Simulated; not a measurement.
# 2H-MoSe2 bilayer (2H stacking) in a perpendicular field, part 2 of 3

Wanted: the out-of-plane response of the 2H-MoSe2 bilayer (2H stacking). A positive field points along +c.

Plane-wave DFT, PBE-D3(BJ), built-in PAW.

So far. Step 2 (Relaxation): The lattice constant a goes from 3.320 to 3.280 Å.

## Step 3: Single point, field 0, start network

A sawtooth potential applies the field, turning back in the middle of the vacuum. With the dipole correction the typed value is the field outside the slab. The induced dipole is small, so the SCF threshold is tight.

The cell differs from the one that the last finished run ended in (c 51.362 → 27.723 Å).

File input.yaml:

```yaml
crystal:
  lattice:
    - [3.2799994076, 0.0, 0.0]
    - [-1.6399997038, 2.8405628114, 0.0]
    - [0.0, 0.0, 27.7227475651]
  atoms:
    - { symbol: Se, position: [0.3333333333, 0.6666666667, 0.3246431465] }
    - { symbol: Mo, position: [0.0, 0.0, 0.3850514462] }
    - { symbol: Se, position: [0.3333333333, 0.6666666667, 0.4454530536] }
    - { symbol: Se, position: [0.0, 0.0, 0.5545469464] }
    - { symbol: Mo, position: [0.3333333333, 0.6666666667, 0.6149485538] }
    - { symbol: Se, position: [0.0, 0.0, 0.6753568535] }
kpoints:
  mp_grid: { grid: [18, 18, 1] }
  band_path:
    path: [[0, 0, 0], [0.5, 0, 0], [0.33333333, 0.33333333, 0], [0, 0, 0]]
    npoints: 16
hamiltonian:
  xc: pbe
  dispersion: d3bj
scf:
  occupations: { method: fermi_dirac, width: 0.02585 }
  convergence: { dr2_threshold: 1.0e-10 }
efield:
  axis: 3
  dipole_correction: true
  ramp_position: 0.97
  ramp_width: 0.06
  amplitude: 0
output:
  dos: { projected: true, e_range: [-6, 5] }
  write_potential: true
  write_density: true
  volumetric_format: npy
  elf: true
```

Command:

```console
dft run input.yaml --threads 4 --pin off --max-ram 8192MiB --backend cpu --events-out ev --progress --plain --runs-dir out
```

Numbers of over 12 decimals in the logs are rounded to 6 here.

Output:

```text
[...]
Crystal: 6 atoms, lattice volume = 258.294 Å³
Basis set: ecut = 420 eV, 5169 PW (Γ)
Bands: 56, of which v1, the nominal top of the filled ones, is band 46 counted from 1 (45 counted from 0)
Symmetry: 6 space group operations
k-points: 37 of 324 (time reversal used)
[...]
SCF iter   1: F=—  HF=-31794.834274 eV  |F-HF|=—  |Δ(HF+E_count)|=         —  Δρ=3.85e-3  dr2=1.70e-1  ethr=1.77e-3  p=-0.000 e·Å  D=-8.49e-14 V/Å  ΔV_dip=0.00 eV  dr2_dipole=1.45e-9  V_vac-E_F(+/−)=4.24/4.24 eV  ⟨swp⟩=9.4  Hψ=8511  notcnv=0  defer=4
efield: sawtooth ramp at fractional position 0.9700 (set: `efield.ramp_position`, or a place that a band, a saddle search or an elastic batch's reference lends), width 0.0600; the density the first Hamiltonian is built on has a dipole p = -0.000 e·Å; the dipole correction subtracts the counter field D = -8.49e-14 V/Å, which shifts the + side's vacuum level by +0.00 eV against the − side's; the planar-averaged density in the ramp window peaks in size at 1.9e-5 e/Å³
[...]
SCF iter   2: F=—  HF=-31794.838648 eV  |F-HF|=—  |Δ(HF+E_count)|=   4.37e-3  Δρ=2.91e-3  dr2=1.25e-1  ethr=1.85e-4  p=-0.000 e·Å  D=-5.49e-6 V/Å  ΔV_dip=0.00 eV  dr2_dipole=1.85e-8  V_vac-E_F(+/−)=4.62/4.62 eV  ⟨swp⟩=3.0  Hψ=3338  notcnv=0  defer=74
[...]
SCF iter  12: F=-31794.832585 eV  HF=-31794.832585 eV  |F-HF|=6.55e-11  |Δ(HF+E_count)|=  4.37e-11  Δρ=1.16e-7  dr2=9.11e-11  ethr=1.00e-12  p=0.000 e·Å  D=1.96e-7 V/Å  ΔV_dip=-0.00 eV  dr2_dipole=7.06e-12  V_vac-E_F(+/−)=4.50/4.50 eV  ⟨swp⟩=11.8  Hψ=7300  notcnv=0
SCF 1 converged in 12 iterations: F = -31794.832585 eV  dr2 = 9.11e-11
[...]
NSCF: frozen V_eff on 49 k-points
efield: sawtooth ramp at fractional position 0.9700 (kept from the solve that this one continues, or follows in the run), width 0.0600; the density the first Hamiltonian is built on has a dipole p = 0.000 e·Å; the dipole correction subtracts the counter field D = 1.96e-7 V/Å, which shifts the + side's vacuum level by -0.00 eV against the − side's; the planar-averaged density in the ramp window peaks in size at 1.7e-5 e/Å³
WARN: The output density's exchange-correlation potential varies sharply where the density is thin. Do not read a vacuum level from v_tot or v_xc, or from such a field of the output density. On a cell that repeats whose density bears no net charge and no dipole along the vacuum's axis use v_es (v_loc + v_h of the components); under efield.dipole_correction with no amplitude use v_es + v_field, which holds any externa [...]
SCF converged after 12 iterations
Free energy (F): -31794.832585 eV
[...]
Internal energy: -31794.832585 eV  (E = F + TS)
E sigma→0 (E₀):  -31794.832585 eV
Fermi energy:    3.625787 eV
Dipole field:    D = -0.000003 V/Å  (p = -0.000004 e·Å, saw-weighted, corrected)
Work function:   Φ+ = 4.5036 eV   Φ− = 4.5035 eV
Levels:          The Fermi level and band energies are counted from a zero that moves with the ramp; work functions are not
[...]
--- Band table (eV; the first three rows and the last of 37) ---
  k-point 0: bands = [... 42 lower, 1.7558, 1.7558, 2.3269, 3.0942, 5.7241, 5.7241, 5.7818, 5.7818, ... 6 higher]
  k-point 1: bands = [... 42 lower, 1.7666, 1.9107, 2.3324, 3.0462, 5.6082, 5.6399, 5.7588, 5.7696, ... 6 higher]
  k-point 2: bands = [... 42 lower, 1.7545, 2.0349, 2.3249, 2.8712, 5.3230, 5.3499, 5.3620, 5.5140, ... 6 higher]
  k-point 36: bands = [... 42 lower, 0.7099, 0.7099, 2.7741, 2.8968, 4.4091, 4.4092, 5.0609, 5.6518, ... 6 higher]
```

Wall time 46 s (4 threads of Arm Neoverse N1, shared host); peak memory 0.97 GiB; 3 min of CPU time.

The column dr2 measures how far the density is from self-consistency, as an energy; F and HF (Harris–Foulkes) agree once it is small.

Numbers from this step:

```yaml
gap_on_the_k_mesh: 1.117 eV
dipole_along_the_normal: -4.21e-6 e·Å
gap_along_the_path: 1.094 eV
smallest_direct_gap_along_the_path: 1.512 eV
ionisation_energy_upper_face: 5.035 eV
electron_affinity_upper_face: 3.941 eV
gap_the_smaller_of_path_and_mesh: 1.094 eV
```

Running mean over a fixed 2.7 Å (it still follows the layers) of the planar mean; the ramp of the sawtooth is left out. Electron's electrostatic potential energy less the Fermi level against z:

| z (Å) | electron's electrostatic potential energy less the Fermi level (eV) |
| --- | --- |
| 4 | 4.50 |
| 5 | 4.50 |
| 6 | 4.45 |
| 7 | 3.47 |
| 8 | -0.00470 |
| 9 | -4.58 |
| 10 | -9.89 |
| 11 | -10.1 |
| 12 | -7.14 |
| 13 | -1.66 |
| 14 | -0.753 |
| 15 | -2.60 |
| 16 | -8.84 |
| 17 | -10.1 |
| 18 | -9.22 |
| 19 | -2.92 |
| 20 | 1.03 |
| 21 | 4.04 |
| 22 | 4.48 |
| 23 | 4.50 |
| 24 | 4.50 |

The density of states has structure finer than the step of the table below, so its rows give means over 0.2 eV, whole bins alone (the curve runs from -6 to 2.55 eV). Peaks (eV: height): -5.75: 11.7, -4.37: 22.2, -2.86: 13.1, -2.39: 10.7, -1.53: 10.1, 1.22: 15.4, 1.53: 15.7.

Table of density of states by energy, zero at the Fermi level of the run, which the smearing sets inside the gap; means over each step:

| energy (eV) | density of states (states/eV a cell) |
| --- | --- |
| -5.8 | 7.91 |
| -5.6 | 6.03 |
| -5.4 | 4.23 |
| -5.2 | 2.48 |
| -5.0 | 1.51 |
| -4.8 | 4.65 |
| -4.6 | 5.35 |
| -4.4 | 8.72 |
| -4.2 | 3.20 |
| -4.0 | 4.39 |
| -3.8 | 5.45 |
| -3.6 | 7.38 |
| -3.4 | 4.37 |
| -3.2 | 3.20 |
| -3.0 | 3.54 |
| -2.8 | 6.92 |
| -2.6 | 7.31 |
| -2.4 | 7.84 |
| -2.2 | 5.11 |
| -2.0 | 5.01 |
| -1.8 | 4.30 |
| -1.6 | 6.33 |
| -1.4 | 6.79 |
| -1.2 | 4.97 |
| -1.0 | 2.75 |
| -0.8 | 0.979 |
| -0.6 | 0.333 |
| -0.4 | 0 |
| -0.2 | 0 |
| 0.0 | 0 |
| 0.2 | 0 |
| 0.4 | 0 |
| 0.6 | 1.17 |
| 0.8 | 3.20 |
| 1.0 | 4.57 |
| 1.2 | 8.06 |
| 1.4 | 7.43 |
| 1.6 | 10.9 |
| 1.8 | 6.12 |
| 2.0 | 6.41 |
| 2.2 | 5.23 |
| 2.4 | 3.74 |

Projected DOS per atom over height of the atomic layer and energy from the Fermi level. Layers: Se Mo Se Se Mo Se from below.

Ten even steps from '_' (0.00 states/eV) to '@' (3.14 states/eV), each cell a mean:
```
..--....--..
..==::::==..
::@@::::@@::
..##....##..
__--____--__
____________
____________
____________
__..____..__
..==....==..
::++....++::
::::::::::::
------------
------------
..::....::..
::--::::--::
::::::::::::
--::::::::--
--::----::--
____________
::::::::::::
----====----
```
Columns: height of the atomic layer (Å) from 9 to 18.7 (not evenly spaced); rows upwards: energy from the Fermi level (eV) from -5.96 to 2.5.

The electronic bands at the labelled points (eV, zero at the Fermi level of the run, which the smearing sets inside the gap):

| point | band 43 | band 44 | band 45 | band 46 | band 47 | band 48 | band 49 | band 50 |
| --- | --- | --- | --- | --- | --- | --- | --- | --- |
| Γ | -1.87 | -1.87 | -1.30 | -0.53 | 2.10 | 2.10 | 2.16 | 2.16 |
| halfway | -2.10 | -1.99 | -1.65 | -1.58 | 0.89 | 1.27 | 1.42 | 1.58 |
| M | -1.56 | -1.51 | -1.48 | -1.32 | 1.18 | 1.21 | 1.50 | 1.69 |
| halfway | -2.88 | -2.60 | -1.10 | -0.97 | 1.08 | 1.16 | 1.78 | 1.90 |
| K | -2.92 | -2.92 | -0.85 | -0.73 | 0.78 | 0.78 | 1.44 | 2.03 |
| halfway | -1.85 | -1.80 | -1.53 | -1.50 | 0.59 | 1.04 | 1.40 | 1.45 |
| Γ | -1.87 | -1.87 | -1.30 | -0.53 | 2.10 | 2.10 | 2.16 | 2.16 |

Valence density in the ca plane at fractional y = 0.667, with atoms of Se and Mo within 0.2 Å of it. It is the smooth field of the valence electrons, not physical close to the nuclei.

Ten steps, logarithmic in the rise over the least value, from '0' (0 e/Å³) to '9' (30 e/Å³), each cell a mean:
```
00000000000000000001111222111100000112211111
00000000000000000000111222111000000112211111
00000000000000000011111121111110000111111111
00000000000000000123322111123321000011112343
00000000000000000246742111236752100000124565
00000000000000001259962111248973100000125666
00000000000000000258862111237973100000124666
00000000000000000124432111124532100001113454
00000000000000000012221111112211000011111222
```
Columns run along c (16.0 Å, from fractional 0.07 to 0.64 of the cell), rows up along a (3.3 Å). Atoms in or near the plane, at fractional coordinates: Se at (0.32, 0.33), Se at (0.45, 0.33), Mo at (0.61, 0.33).

Electrostatic potential energy in the ca plane at fractional y = 0.667, with atoms of Se and Mo within 0.2 Å of it. With pseudopotentials it is smooth inside the atoms' cores, unlike the true potential.

Ten even steps from '0' (-40 eV) to '9' (8 eV), each cell a mean:
```
99999999999999999999988656789999999876788888
99999999999999999999998655789999999876688999
99999999999999999998888767888889999987788778
99999999999999999875568888875568999998886324
99999999999999999755656888755656899999872000
99999999999999999657755899746765899999860000
99999999999999999756755898746765899999861000
99999999999999999855557888864557999999874101
99999999999999999987778877887778999988887656
```
Columns run along c (16.0 Å, from fractional 0.07 to 0.64 of the cell; values clipped at the 3rd and 97th percentile), rows up along a (3.3 Å). Atoms in or near the plane, at fractional coordinates: Se at (0.32, 0.33), Se at (0.45, 0.33), Mo at (0.61, 0.33).

ELF in the ca plane at fractional y = 0.667, with atoms of Se and Mo within 0.2 Å of it. It is the smooth field of the valence electrons, not physical close to the nuclei.

Values, 5 rows by 16 columns, each cell a mean:
```
0.00 0.00 0.00 0.00 0.00 0.02 0.15 0.29 0.22 0.22 0.29 0.13 0.34 0.71 0.54 0.29
0.00 0.00 0.00 0.00 0.01 0.16 0.50 0.58 0.28 0.28 0.58 0.42 0.23 0.63 0.44 0.27
0.00 0.00 0.00 0.00 0.07 0.57 0.84 0.58 0.45 0.44 0.58 0.79 0.14 0.25 0.38 0.65
0.00 0.00 0.00 0.00 0.09 0.63 0.83 0.42 0.46 0.45 0.42 0.81 0.17 0.17 0.43 0.62
0.00 0.00 0.00 0.00 0.03 0.33 0.72 0.71 0.36 0.36 0.71 0.63 0.16 0.50 0.37 0.41
```
Columns run along c (16.0 Å, from fractional 0.07 to 0.64 of the cell), rows up along a (3.3 Å). Atoms in or near the plane, at fractional coordinates: Se at (0.32, 0.33), Se at (0.45, 0.33), Mo at (0.61, 0.33).

The gap is 1.09 eV, with the valence edge 5.04 eV and the conduction edge 3.94 eV under the upper vacuum level.

## Step 4: Single point, field 0.1 V/Å

input.yaml, as its differences from that of step 3:

```diff
@@ -26,7 +26,6 @@
   dipole_correction: true
-  ramp_position: 0.97
-  ramp_width: 0.06
-  amplitude: 0
+  ramp_position: 0.9603
+  ramp_width: 0.0794
+  amplitude: 0.1
 output:
-  dos: { projected: true, e_range: [-6, 5] }
   write_potential: true
@@ -34,2 +33 @@
   volumetric_format: npy
-  elf: true
```

Output:

```text
[...]
Crystal: 6 atoms, lattice volume = 258.294 Å³
Basis set: ecut = 420 eV, 5169 PW (Γ)
Bands: 56, of which v1, the nominal top of the filled ones, is band 46 counted from 1 (45 counted from 0)
Symmetry: 6 space group operations
k-points: 37 of 324 (time reversal used)
[...]
k-point 0: bands = [... 42 lower, 1.7799, 1.7799, 2.3267, 3.0950, 5.7080, 5.7080, 5.7947, 5.7947, ... 6 higher]
  k-point 1: bands = [... 42 lower, 1.7605, 1.9149, 2.3330, 3.0470, 5.5841, 5.6606, 5.7507, 5.7533, ... 6 higher]
  k-point 2: bands = [... 42 lower, 1.7512, 2.0340, 2.3269, 2.8723, 5.2952, 5.3387, 5.3940, 5.5192, ... 6 higher]
  k-point 36: bands = [... 42 lower, 0.6795, 0.7408, 2.7637, 2.9064, 4.3723, 4.4452, 5.0582, 5.6537, ... 6 higher]
[key lines of the parts left out:]
SCF converged after 17 iterations
Free energy (F): -31794.835481 eV
Fermi energy:    3.624747 eV
Dipole field:    D = 0.040577 V/Å  (p = 0.057921 e·Å, saw-weighted, corrected)
```

Wall time 50 s (4 threads); peak memory 0.93 GiB.

The dipole is 0.0579 e·Å, and the gap 1.091 eV.

## Step 5: Single point, field -0.1 V/Å

input.yaml, as its differences from that of step 4:

```diff
@@ -28,3 +28,3 @@
   ramp_width: 0.0794
-  amplitude: 0.1
+  amplitude: -0.1
 output:
```

Output:

```text
[...]
Crystal: 6 atoms, lattice volume = 258.294 Å³
Basis set: ecut = 420 eV, 5169 PW (Γ)
Bands: 56, of which v1, the nominal top of the filled ones, is band 46 counted from 1 (45 counted from 0)
Symmetry: 6 space group operations
k-points: 37 of 324 (time reversal used)
[...]
k-point 0: bands = [... 42 lower, 1.7799, 1.7799, 2.3267, 3.0950, 5.7080, 5.7080, 5.7947, 5.7947, ... 6 higher]
  k-point 1: bands = [... 42 lower, 1.7605, 1.9149, 2.3330, 3.0470, 5.5841, 5.6606, 5.7507, 5.7533, ... 6 higher]
  k-point 2: bands = [... 42 lower, 1.7512, 2.0340, 2.3269, 2.8723, 5.2952, 5.3387, 5.3940, 5.5192, ... 6 higher]
  k-point 36: bands = [... 42 lower, 0.6795, 0.7408, 2.7637, 2.9064, 4.3723, 4.4452, 5.0582, 5.6537, ... 6 higher]
[key lines of the parts left out:]
SCF converged after 17 iterations
Free energy (F): -31794.835481 eV
Fermi energy:    3.624748 eV
Dipole field:    D = -0.040578 V/Å  (p = -0.057922 e·Å, saw-weighted, corrected)
```

Run time: 50 s. Hardware: 4 threads; peak memory 0.93 GiB.

The dipole is -0.0579 e·Å, and the gap 1.091 eV.

## Step 6: Atoms held, field 0.2 V/Å

input.yaml, as its differences from that of step 5:

```diff
@@ -28,3 +28,3 @@
   ramp_width: 0.0794
-  amplitude: -0.1
+  amplitude: 0.2
 output:
```

Output:

```text
[...]
Crystal: 6 atoms, lattice volume = 258.294 Å³
Basis set: ecut = 420 eV, 5169 PW (Γ)
Bands: 56, of which v1, the nominal top of the filled ones, is band 46 counted from 1 (45 counted from 0)
Symmetry: 6 space group operations
k-points: 37 of 324 (time reversal used)
[...]
k-point 0: bands = [... 42 lower, 1.8140, 1.8140, 2.3259, 3.0975, 5.6767, 5.6767, 5.8135, 5.8135, ... 6 higher]
  k-point 1: bands = [... 42 lower, 1.7442, 1.9259, 2.3347, 3.0496, 5.5473, 5.6800, 5.7294, 5.7333, ... 6 higher]
  k-point 2: bands = [... 42 lower, 1.7415, 2.0313, 2.3329, 2.8754, 5.2508, 5.3222, 5.4356, 5.5331, ... 6 higher]
  k-point 36: bands = [... 42 lower, 0.6499, 0.7718, 2.7386, 2.9292, 4.3348, 4.4805, 5.0502, 5.6593, ... 6 higher]
[key lines of the parts left out:]
SCF converged after 16 iterations
Free energy (F): -31794.844170 eV
Fermi energy:    3.621681 eV
Dipole field:    D = 0.081170 V/Å  (p = 0.115863 e·Å, saw-weighted, corrected)
```

Wall time 50 s (4 threads); peak memory 0.92 GiB; 3.2 min of CPU time.

The dipole is 0.116 e·Å, and the gap 1.080 eV.

(Part 2 of 3 ends here.)

[Logs are printed without paths, hosts, clocks, repeated set-up lines and the standing remarks that a program may print on its own settings, such as how far it seeks lower states.]

[Hosts, paths, dates, database ids (printed as entryN), source tags and the programs' standing remarks are cut or masked in the printed files.]

[Maps of the electrostatic potential energy from the program leave out the sawtooth potential of an applied field or a dipole correction, so their vacuum need not be flat; planar profiles and work functions include it.]
